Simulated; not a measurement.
Records of electronic-structure calculations.

### YCdPt, from a guessed structure to a relaxed one

Symmetry: P6_3/mmc, No. 194, hexagonal system. The conventional cell has a = 4.674 Å, b = 4.674 Å, c = 6.547 Å, α = 90.00°, β = 90.00°, γ = 120.00°. Pt has 3 Cd at 2.70 Å and 6 Y at 3.16 Å nearest. Cd has 3 Pt at 2.70 Å and 6 Y at 3.16 Å nearest. Y has 6 Pt at 3.16 Å and 6 Cd at 3.16 Å and 2 Y at 3.27 Å nearest. Farther neighbours are not listed. That group holds within 0.01 Å; judged at 0.001 Å it is P6_3mc (No. 186).

```xyz
6
Lattice="4.6736 0.0000 0.0000 -2.3368 4.0474 0.0000 0.0000 0.0000 6.5465" Properties=species:S:1:pos:R:3 pbc="T T T"
Pt    0.0000    2.6983    1.7510
Pt    2.3368    1.3491    5.0242
Cd    2.3368    1.3491    1.7522
Cd    0.0000    2.6983    5.0255
Y     0.0000    0.0000    0.1151
Y     0.0000    0.0000    3.3884
```

* method: DFT, PBEsol, plane-wave PAW, files of the set soft_1, scalar-relativistic, no spin, cell and ions relaxed at zero pressure; PAW set soft_1
* program: unnamed code
* settings: cutoff 420 eV, 7×7×4 k-mesh, Fermi-Dirac occupations, smearing width 0.05 eV, PAW set soft 1
* cost: 1 run, 33 s in all on 4 threads of Arm Neoverse V1, shared host (the runs of this entry)
* notes: Spin-orbit coupling is left out, which can matter for elements this heavy. The runs have no spin, and magnetism wasn’t tested.
* space group, relaxed: P6_3/mmc
* conventional cell: a = 4.674, b = 4.674, c = 6.547 Å; α = 90.0°, β = 90.0°, γ = 120.0°
* volume per atom: 20.64 Å³ (guess 20.45)

YCdPt relaxes to P6_3/mmc with a = 4.674, b = 4.674 and c = 6.547 Å. The guessed volume was near the relaxed one.

[Logs are printed without paths, hosts, clocks, repeated set-up lines and the standing remarks that a program may print on its own settings, such as how far it seeks lower states.]

[Hosts, paths, dates, database ids (printed as entryN), source tags and the programs' standing remarks are cut or masked in the printed files.]
